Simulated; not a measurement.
# Rh(111) / 1 × (1 Ru(0001), 1 Rh(111)) / Rh(111): do interface resistances add?

Wanted: transmission through repeats of Rh(111) / 1 × (1 Ru(0001), 1 Rh(111)) / Rh(111).

Calculated with an electronic-structure code; plane-wave DFT, PBE, PAW files; ballistic transport by layer matching (Landauer), zero bias; PAW set soft_1.

### 1. The starting structure

The cell holds 9 atoms: 8 Rh and 1 Ru. Cell: a = 2.689 Å, b = 2.689 Å, c = 19.733 Å, α = 90.0°, β = 90.0°, γ = 120.0°. It derives from Rh and Ru. Regions: lead, 8 atoms (8 Rh); films, 1 atom (1 Ru). The structure is stacked along c, and the current runs across the ab planes.

### 2. With 1 film

The film is laid into the lead at the lead's in-plane lattice, and the cell closes on the lead's own image. The mesh across the current, 32×32, is finer than the density's, because channels open and close sharply across the zone. Energies from -1 to 1 eV in steps of 0.036 eV cover the slope of the Fermi function at 300 K, so the program can form a conductance.

File input.yaml:

```yaml
crystal:
  lattice:
    - [2.6891977995, 0.0, 0.0]
    - [-1.3445988998, 2.3289136102, 0.0]
    - [0.0, 0.0, 19.7332330773]
  atoms:
    - { symbol: Rh, position: [0.0, 0.0, 0.0556351004] }
    - { symbol: Rh, position: [0.3333333333, 0.6666666667, 0.1669053013] }
    - { symbol: Rh, position: [0.6666666667, 0.3333333333, 0.2781755022] }
    - { symbol: Rh, position: [0.0, 0.0, 0.3894457031] }
    - { symbol: Ru, position: [0.3333333333, 0.6666666667, 0.5] }
    - { symbol: Rh, position: [0.6666666667, 0.3333333333, 0.6105542969] }
    - { symbol: Rh, position: [0.0, 0.0, 0.7218244978] }
    - { symbol: Rh, position: [0.3333333333, 0.6666666667, 0.8330946987] }
    - { symbol: Rh, position: [0.6666666667, 0.3333333333, 0.9443648996] }
kpoints:
  mp_grid: { grid: [16, 16, 2] }
hamiltonian:
  xc: pbe
  pseudopotentials: { kind: paw, paw: { folder: soft_1 } }
scf:
  occupations: { method: fermi_dirac, width: 0.1 }
output:
  transmission: { leads: [[0, 1]], kmesh: [32, 32], e_range: [-1.0, 1.0], de: 0.036 }
  write_potential: true
  write_density: true
  volumetric_format: npy
  elf: true
```

On the command line:

```console
$ dft run input.yaml --threads 4 --pin off --max-ram 8192MiB --backend cpu --events-out ev --progress --plain --runs-dir out
```

Numbers of over 12 decimals in the logs are rounded to 6 here.

Log:

```text
Engine: dft, aarch64-unknown-linux-gnu
Pseudopotentials: kind: paw
Pseudopotential: Rh, paw, valence charge 17, recommended cutoff 420 eV (normal), soft_1/Rh.paw
Pseudopotential: Ru, paw, valence charge 16, recommended cutoff 420 eV (normal), soft_1/Ru.paw
Functional definition: PBE
  parameter kappa = 0.804
  parameter beta = 0.066725
  exchange = pbe_x(kappa = kappa, mu = beta*pi^2/3)
  correlation = pbe_c(beta = beta)
Crystal: 9 atoms, lattice volume = 123.587 Å³
Basis set: ecut = 420 eV, 2471 PW (Γ)
Bands: 92, of which v1, the nominal top of the filled ones, is band 76 counted from 1 (75 counted from 0)
Symmetry: 12 space group operations
Space group: P-3m1 (ITA 164), of the structure as read, at distance tolerance 5.0e-5 Å
k-points: 60 of 512
Non-local potential: Rh, projectors of the file, l = 0: 3, l = 1: 2, l = 2: 2, l = 3: 1
Non-local potential: Ru, projectors of the file, l = 0: 3, l = 1: 2, l = 2: 2, l = 3: 1
PAW form: soft (Blöchl's): semilocal exchange-correlation on the pseudo side does not see the compensation charge
PAW one-centre angular grid: Rh, 590 points (default); XC on 64 Gauss nodes
PAW one-centre angular grid: Ru, 590 points (default); XC on 64 Gauss nodes
Initial density: superposition of atomic densities (chi_scale 0.1, normalization cell, long waves 10 % of neutral atoms (reshape's long-wave potential 1.10 eV rms, cloud 2.88 Å wide))
Initial wavefunctions: pseudopotential atomic-orbital guess
Functional: x = pbe(κ = 0.804, μ = 0.219515), c = pbe(β = 0.066725)
SCF iter   1: F=—  HF=-57113.634326 eV  |F-HF|=—  |Δ(HF+E_count)|=         —  Δρ=1.99e-1  dr2=1.03e3  ethr=3.10e-3  ⟨swp⟩=5.8  Hψ=17625  notcnv=0  defer=45
preconditioner: auto → Kerker (q_TF=auto, 2.824 Å⁻¹)  [metal: Δε(μ)=0.004 eV  Ē_g=6.720 eV  σ=0.100 eV  W_gap=0.01  n_scr=46 (ndim 8)  ℏωp=29.9 eV  f_vac=0.000  D(μ)=9.70/eV (n_scr^D=124)]
SCF iter   2: F=—  HF=-57105.199458 eV  |F-HF|=—  |Δ(HF+E_count)|=    8.43e0  Δρ=8.61e-2  dr2=2.70e2  ethr=3.10e-3  ⟨swp⟩=2.0  Hψ=10214  notcnv=0  defer=104
SCF iter   3: F=—  HF=-57102.574908 eV  |F-HF|=—  |Δ(HF+E_count)|=    2.62e0  Δρ=2.24e-2  dr2=1.04e1  ethr=3.10e-3  ⟨swp⟩=2.0  Hψ=9514  notcnv=0  defer=104
SCF iter   4: F=—  HF=-57102.334407 eV  |F-HF|=—  |Δ(HF+E_count)|=   2.41e-1  Δρ=7.21e-3  dr2=2.12e0  ethr=3.10e-3  ⟨swp⟩=2.0  Hψ=6740  notcnv=0  defer=104
SCF iter   5: F=—  HF=-57102.310821 eV  |F-HF|=—  |Δ(HF+E_count)|=   2.36e-2  Δρ=2.26e-3  dr2=6.06e-2  ethr=1.39e-3  ⟨swp⟩=1.0  Hψ=5415  notcnv=0  defer=105
SCF iter   6: F=—  HF=-57102.308970 eV  |F-HF|=—  |Δ(HF+E_count)|=   1.85e-3  Δρ=5.66e-4  dr2=1.98e-3  ethr=3.99e-5  ⟨swp⟩=1.0  Hψ=5415  notcnv=0  defer=105
SCF iter   7: F=—  HF=-57102.308925 eV  |F-HF|=—  |Δ(HF+E_count)|=   4.59e-5  Δρ=1.61e-4  dr2=2.00e-4  ethr=1.30e-6  ⟨swp⟩=1.0  Hψ=5417  notcnv=0  defer=105
SCF iter   8: F=—  HF=-57102.308921 eV  |F-HF|=—  |Δ(HF+E_count)|=   3.54e-6  Δρ=4.78e-5  dr2=1.10e-5  ethr=1.31e-7  ⟨swp⟩=1.0  Hψ=5415  notcnv=0  defer=105
SCF iter   9: F=—  HF=-57102.308905 eV  |F-HF|=—  |Δ(HF+E_count)|=   1.58e-5  Δρ=1.35e-5  dr2=1.98e-6  ethr=7.22e-9  ⟨swp⟩=1.3  Hψ=5489  notcnv=0  defer=105
SCF iter  10: F=-57102.308905 eV  HF=-57102.308905 eV  |F-HF|=5.04e-8  |Δ(HF+E_count)|=   2.28e-9  Δρ=2.97e-6  dr2=5.50e-8  ethr=6.58e-11  ⟨swp⟩=6.8  Hψ=14825  notcnv=0
SCF 1 converged in 10 iterations: F = -57102.308905 eV  dr2 = 5.50e-8
  greatest PAW one-centre occupation: 1.000 electrons in one spin orbital (limit 2), on the Rh atom at site 5 (counted from 0), in its partial waves of l = 0
transmission: 368 of 3672 steps passed
transmission: 736 of 3672 steps passed
[...]
transmission: 3672 of 3672 steps passed
SCF converged after 10 iterations
Free energy (F): -57102.308905 eV
Harris-Foulkes:  -57102.308905 eV  (|F-HF|=5.04e-8)
Internal energy: -57101.928155 eV  (E = F + TS)
E sigma→0 (E₀):  -57102.118530 eV
Entropy (-TS):   -0.380750 eV (-42.306 meV/atom)
Fermi energy:    22.504391 eV
--- Per-component energies (eV) ---
  E_band       = -734.218124
  E_kinetic    = 4761.571435
  E_local      = -13070.260768  (includes V_loc(G=0)·N_el)
  E_nonlocal   = 2797.557281
  E_hartree    = 4809.241118
  E_xc         = -1786.127520
  E_vxc        = -2243.259159  (∫ρ·V_xc dr)
  E_paw        = -32328.302125  (= ΣΔE_a)
  E_vpaw       = -2598.310432  (= ΣTr[D̂ρ^β])
  E_aug_tail   = 0.001284  (compensation charges beyond the density's cutoff)
  E_ewald      = -22285.608860
  E_smearing   = -0.380750  (= −TS)
  E_closure    = 0.000000  (closes the sum)
  Σ components = -57102.308905   (vs F -57102.308905, Δ=0.00e0)
--- Band table (eV; the first three rows and the last of 60) ---
  k-point 0: bands = [... 72 lower, 21.4682, 21.4682, 21.5190, 21.5190, 21.5660, 21.5660, 21.7883, 21.7883, ... 12 higher]
  k-point 1: bands = [... 72 lower, 21.4591, 21.4933, 21.4933, 21.6706, 21.6706, 21.7415, 21.7459, 21.8341, ... 12 higher]
  k-point 2: bands = [... 72 lower, 21.3056, 21.3586, 21.5015, 21.5606, 21.6684, 21.7117, 21.7551, 21.8854, ... 12 higher]
  k-point 59: bands = [... 72 lower, 22.3919, 22.4967, 22.7584, 22.7736, 22.8028, 22.8760, 22.9946, 23.1075, ... 12 higher]
--- Transmission ---
  basis      : 55 plane waves across, 36 finite elements along
  points     : 102, standing for a mesh of 32 x 32
  filling    : by the input's occupations and mesh, since the crystals that have channels conduct as metals do. If one of these is a semiconductor, that mesh has misplaced its level
  energies   : 56 from -1.000000 to 0.980000 eV about the Fermi level, 0.036000 eV apart; the leads are filled to 0.000000 eV, and channels, transmission and decay are at 0.008000 eV
  crystal 0  : Rh1, at the sites [0, 1], period 2.1957 Å, over 17.57 Å; its Hamiltonian steps by up to 6.9 meV
    offset         : up to 0.0000 Å between an atom of the period and one for which it stands
    filled         : 5.2 meV under the level at which it is neutral
    channels       : 1.792969e0 a spin
    conductance    : 2.2277e15 S/m² at 300 K; may be off by some 0.0 % by where its bands' edges are placed, 2.9 % from the k-mesh, 0.1 % from the distance to neutral
    slowest decay  : 0.0746 /Å at (0.4062, 0.1875)
  junction   : crystal 0 to crystal 0, 0.70 to 18.24 Å
    transmission   : 1.340111e0 a spin
    conductance    : 1.6519e15 S/m² at 300 K (1.6688e15 on every other point, 1.6452e15 on every other energy)
    error estimate : 0.4 % from the energy spacing and 0.9 % from band edges of the leads and from resonances (wavevectors taken as independent; lower de), 2.2 % from the k-mesh, 1.9 % from the steps of its leads' Hamiltonians or their offsets (lay more layers), 0.0 % from the distance to neutral
    resistance     : 1.5649e-4 Ω µm² beyond half of each lead's own
```

Wall time 1.8 min (4 threads of Arm Neoverse V1, shared host); peak memory 0.81 GiB.

Reading the cycles: dr2 is the Hartree energy of the density residual (eV), the measure of convergence; HF is the Harris–Foulkes estimate of the energy, which meets the free energy F at convergence.

Numbers from this step:

* free energy: -57102.3089 eV
* energy at zero smearing: -57102.1185 eV
* Fermi energy: 22.50 eV
* cell area: 6.263 Å²
* step of the lead's potential: 6.9 meV
* ballistic conductance of the lead: 2.23e15 S/m²
* estimated errors of the lead's conductance: 0, 2.9, 0.1 % (band edges, k-mesh, distance from neutral)
* lead conductance per cell: 1.801 G₀
* conductance of the junction: 1.65e15 S/m²
* junction conductance per cell: 1.335 G₀
* estimated errors of the junction's conductance: 0.4, 0.9, 2.2, 1.9, 0 % (energy step, band edges, k-mesh, leads' steps, distance from neutral)
* area resistance that the stack adds (contact term taken off, spin by spin): 0.1565 fΩ m²

Per spin. The transmission, zone mean by energy, zero at the Fermi level:

energy (eV), transmission, zone mean and a bar from the least value:
```
   -1.000       1.43 ##############################
   -0.928       1.40 #############################
   -0.856       1.37 ############################
   -0.784       1.32 ##########################
   -0.712       1.30 ##########################
   -0.676       1.30 ##########################
   -0.604       1.31 ##########################
   -0.532       1.31 ##########################
   -0.460       1.28 #########################
   -0.388       1.26 ########################
   -0.316       1.26 ########################
   -0.244       1.27 ########################
   -0.172       1.28 #########################
   -0.100       1.32 ##########################
   -0.028       1.34 ###########################
    0.008       1.34 ###########################
    0.080       1.32 ##########################
    0.152       1.34 ###########################
    0.188       1.36 ############################
    0.224       1.36 ############################
    0.296       1.34 ###########################
    0.368       1.26 ########################
    0.440       1.23 #######################
    0.512       1.12 ####################
    0.584       1.02 ################
    0.656       0.88 ###########
    0.692       0.88 ###########
    0.764       0.81 #########
    0.836       0.74 ######
    0.908       0.65 ###
    0.980       0.56
```

Per spin. Table of open channels, zone mean, lead by energy, zero at the Fermi level:

```csv
energy (eV),"open channels, zone mean, lead"
-1.000,1.84
-0.964,1.80
-0.892,1.76
-0.856,1.78
-0.784,1.69
-0.748,1.74
-0.676,1.75
-0.640,1.74
-0.568,1.72
-0.532,1.73
-0.460,1.72
-0.424,1.70
-0.352,1.67
-0.316,1.68
-0.244,1.66
-0.208,1.71
-0.136,1.74
-0.100,1.78
-0.028,1.79
0.008,1.79
0.080,1.83
0.116,1.83
0.188,1.87
0.224,1.91
0.296,1.98
0.332,1.96
0.404,1.96
0.440,1.97
0.512,1.80
0.548,1.71
0.620,1.42
0.656,1.40
0.728,1.20
0.764,1.08
0.836,0.958
0.872,0.853
0.944,0.794
0.980,0.653
```

Transmission over k1 and k2. At 0.0080 eV from the Fermi level.

Values, 12 rows by 16 columns, each cell a mean:
```
1.98 1.93 1.32 1.05 0.99 0.99 1.17 1.63 2.29 1.53 0.44 0.51 0.91 0.84 0.33 1.05
1.09 1.43 1.75 1.63 1.67 1.89 1.67 1.72 1.72 1.42 0.81 0.49 0.78 0.91 0.59 0.63
0.99 1.06 1.74 1.54 1.66 1.52 1.49 1.60 1.59 1.73 1.14 0.98 0.95 0.86 0.78 0.94
0.96 1.00 1.97 1.50 1.70 1.61 1.56 1.58 1.67 1.53 1.75 1.47 0.99 0.87 0.25 0.60
1.13 1.14 1.78 1.47 1.61 1.54 1.44 1.39 1.45 1.56 1.51 1.62 1.52 1.14 1.00 1.03
2.28 1.86 1.69 1.51 1.76 1.56 1.41 1.43 1.61 1.38 1.54 1.67 1.65 1.64 1.68 2.28
1.95 1.59 1.57 1.66 1.60 1.59 1.53 1.37 1.47 1.30 1.48 1.60 1.56 1.61 1.78 1.56
0.86 0.34 0.89 1.06 1.54 1.71 1.51 1.57 1.49 1.48 1.52 1.59 1.42 1.78 1.49 0.98
0.95 0.52 0.57 0.96 0.99 1.46 1.65 1.60 1.75 1.62 1.60 1.71 1.63 1.71 1.48 0.99
0.92 0.86 0.88 0.88 0.90 0.94 1.21 1.67 1.51 1.55 1.56 1.59 1.59 1.55 1.61 0.95
0.91 0.19 0.64 0.86 0.58 0.29 0.99 1.66 1.81 1.64 1.44 1.50 1.39 1.62 1.73 1.61
2.25 0.91 0.76 0.96 0.94 0.67 0.95 2.10 2.40 1.41 0.89 0.99 0.99 0.91 1.35 2.22
```
Columns: k1 (b1) from -0.5 to 0.469; rows upwards: k2 (b2) from -0.5 to 0.469.

Open channels over k1 and k2. At 0.0080 eV from the Fermi level.

Ten even steps from '0' (0.00) to '9' (3.00), each cell a mean:
```
88768433333338669866323333333256
46768653333336687664301333333014
58689987689966999968533356466333
33469868669986868886333334464333
33337866667776666696333333366333
33338666666666666666663333334333
33339996666666666666898433333023
43338896666666666666689843334113
48556676666666666666667666658355
76679866666666677666666668877667
98879866666666699866666666699689
88668877666666668866666666679866
46648677666666666666666666677668
53226333579766666666666666977333
33103333369986666666666666999333
33323333334876666666666666779333
33336433333346866666666666686333
33334633333336977676899667679633
43336656433348699896699868899866
43104434431045677976444444779767
76413333333136679667333333357687
98635333333354699865533333337469
```
Columns: k1 (b1) from -0.5 to 0.469; rows upwards: k2 (b2) from -0.5 to 0.469.

ELF in the ca plane at fractional y = 0.667, with atoms of Rh and Ru within 0.2 Å of it. It is the smooth field of the valence electrons, not physical close to the nuclei.

Ten even steps from '0' (0.19) to '9' (0.74), each cell a mean:
```
24310001000034211024311111111134201124300001
24310001000034211024311111111134201124300001
12100023210012100012101123211112100012100023
00000267630100000000011267621100000000010367
01110389950111000001111476741111000001110599
01110389950111000001111476741111000001110589
00010268730100000000011367631100000000010378
12100024310012100012111124311012100012100134
```
Columns run along c (16.0 Å, from fractional 0.04 to 0.85 of the cell), rows up along a (2.7 Å). Atoms in or near the plane, at fractional coordinates: Rh at (0.17, 0.33), Ru at (0.50, 0.33), Rh at (0.83, 0.33).

Valence density in the ca plane at fractional y = 0.667, with atoms of Rh and Ru within 0.2 Å of it. It is the smooth field of the valence electrons, not physical close to the nuclei.

Ten steps, logarithmic in the rise over the least value, from '0' (0 e/Å³) to '9' (13 e/Å³), each cell a mean:
```
45531122211245532245531122211345422355421122
45531122211245532245531122211355432345421122
34321245431234421234321245421234321234321245
22212478752122210122212478742122210122212578
11112589973111100011112689863111100011113699
11112589973111100011112689863111100011113699
22212478852122210122212578752122110122212578
34321245531234321234321245431234321234321355
```
Columns run along c (16.0 Å, from fractional 0.04 to 0.85 of the cell), rows up along a (2.7 Å). Atoms in or near the plane, at fractional coordinates: Rh at (0.17, 0.33), Ru at (0.50, 0.33), Rh at (0.83, 0.33).

Electrostatic potential energy in the ca plane at fractional y = 0.667, with atoms of Rh and Ru within 0.2 Å of it. With pseudopotentials it is smooth inside the atoms' cores, unlike the true potential.

Ten even steps from '0' (-55 eV) to '9' (25 eV), each cell a mean:
```
75689999999975689875689999999865689865789999
75689999999975689975689999999865689865799999
87899976789987799987899976789987899987899976
99999732369999999999999721269999999999999632
99999510048999999999998400048999999999998400
99999510048999999999998400048999999999998400
99999731269999999999999620269999999999999631
87899975689987899987899875689987899987899865
```
Columns run along c (16.0 Å, from fractional 0.04 to 0.85 of the cell; values clipped at the 3rd and 97th percentile), rows up along a (2.7 Å). Atoms in or near the plane, at fractional coordinates: Rh at (0.17, 0.33), Ru at (0.50, 0.33), Rh at (0.83, 0.33).

The lead's potential steps by 6.9 meV from period to period, small in itself. The program estimates the junction's conductance to 2.2 % from the k-mesh, 0 % from the leads' distance from neutral and 1.9 % from their steps.

By hand: 1/G − 1/G_lead = 1/1.652 − 1/2.228 = 0.156 fΩ m² with G in 10¹⁵ S/m².

### 3. With 2 films, k-mesh 16×16×1, bilayers 2

The stack now holds 2 films; the k-mesh follows the cell, and the energies span -0.27 to 0.27 eV.

System of this step: Rh(111) / 2 × (1 Ru(0001), 1 Rh(111)) / Rh(111). The cell holds 12 atoms: 10 Rh and 2 Ru. Its edges and angles: a = 2.689 Å, b = 2.689 Å, c = 26.292 Å, α = 90.0°, β = 90.0°, γ = 120.0°. It derives from Rh and Ru. Regions: lead, 9 atoms (9 Rh); films, 3 atoms (2 Ru and 1 Rh). The structure is stacked along c, and the current runs across the ab planes.

File input.yaml:

```yaml
crystal:
  lattice:
    - [2.6891977995, 0.0, 0.0]
    - [-1.3445988998, 2.3289136102, 0.0]
    - [0.0, 0.0, 26.292141302]
  atoms:
    - { symbol: Rh, position: [0.0, 0.0, 0.0417562188] }
    - { symbol: Rh, position: [0.3333333333, 0.6666666667, 0.1252686563] }
    - { symbol: Rh, position: [0.6666666667, 0.3333333333, 0.2087810939] }
    - { symbol: Rh, position: [0.0, 0.0, 0.2922935315] }
    - { symbol: Ru, position: [0.3333333333, 0.6666666667, 0.3752686563] }
    - { symbol: Rh, position: [0.6666666667, 0.3333333333, 0.4582437812] }
    - { symbol: Ru, position: [0.0, 0.0, 0.5412189061] }
    - { symbol: Rh, position: [0.3333333333, 0.6666666667, 0.624194031] }
    - { symbol: Rh, position: [0.6666666667, 0.3333333333, 0.7077064685] }
    - { symbol: Rh, position: [0.0, 0.0, 0.7912189061] }
    - { symbol: Rh, position: [0.3333333333, 0.6666666667, 0.8747313437] }
    - { symbol: Rh, position: [0.6666666667, 0.3333333333, 0.9582437812] }
kpoints:
  mp_grid: { grid: [16, 16, 1] }
hamiltonian:
  xc: pbe
  pseudopotentials: { kind: paw, paw: { folder: soft_1 } }
scf:
  occupations: { method: fermi_dirac, width: 0.1 }
output:
  transmission:
    leads: [[0, 1]]
    kmesh: [32, 32]
    e_range: [-0.27, 0.27]
    de: 0.036
  write_potential: true
  write_density: true
  volumetric_format: npy
```

Log:

```text
[...]
Crystal: 12 atoms, lattice volume = 164.665 Å³
Basis set: ecut = 420 eV, 3273 PW (Γ)
Bands: 122, of which v1, the nominal top of the filled ones, is band 101 counted from 1 (100 counted from 0)
Symmetry: 12 space group operations
[...]
k-points: 30 of 256
[...]
--- Transmission ---
  basis      : 55 plane waves across, 48 finite elements along
  points     : 102, standing for a mesh of 32 x 32
[...]
filled         : 8.0 meV under the level at which it is neutral
    channels       : 1.792969e0 a spin
[...]
slowest decay  : 0.0579 /Å at (0.4062, 0.1875)
  junction   : crystal 0 to crystal 0, -0.70 to 23.40 Å
    transmission   : 1.155394e0 a spin
[...]
resistance     : 2.5592e-4 Ω µm² beyond half of each lead's own
[key lines of the parts left out:]
SCF converged after 10 iterations
Free energy (F): -75786.847726 eV
Fermi energy:    22.558297 eV
```

It took 62 s on 4 threads; peak memory 0.9 GiB.

This step gave:

| Property | Result |
| --- | --- |
| free energy | -75786.8477 eV |
| energy at zero smearing | -75786.6021 eV |
| Fermi energy | 22.56 eV |
| step of the lead's potential | 2.6 meV |
| estimated errors of the lead's conductance | 0, 3, 0.2 % (band edges, k-mesh, distance from neutral) |
| lead conductance per cell | 1.799 G₀ |
| conductance of the junction | 1.42e15 S/m² |
| junction conductance per cell | 1.146 G₀ |
| estimated errors of the junction's conductance | 0.2, 0.8, 3.5, 0.9, 0.3 % (energy step, band edges, k-mesh, leads' steps, distance from neutral) |
| area resistance that the stack adds (contact term taken off, spin by spin) | 0.2559 fΩ m² |

Per spin. Table of transmission, zone mean by energy, zero at the Fermi level:

| energy (eV) | transmission, zone mean |
| --- | --- |
| -0.270 | 1.09 |
| -0.234 | 1.10 |
| -0.198 | 1.08 |
| -0.162 | 1.09 |
| -0.126 | 1.12 |
| -0.090 | 1.11 |
| -0.054 | 1.12 |
| -0.018 | 1.14 |
| 0.018 | 1.16 |
| 0.054 | 1.17 |
| 0.090 | 1.17 |
| 0.126 | 1.17 |
| 0.162 | 1.18 |
| 0.198 | 1.21 |
| 0.234 | 1.21 |
| 0.270 | 1.20 |

The conductance of the junction is 1.4e15 S/m², 14 % under the 1.7e15 S/m² of the last finished run.

(Continued in part 2 of 2.)

[Logs are printed without paths, hosts, clocks, repeated set-up lines and the standing remarks that a program may print on its own settings, such as how far it seeks lower states.]

[Hosts, paths, dates, database ids (printed as entryN), source tags and the programs' standing remarks are cut or masked in the printed files.]
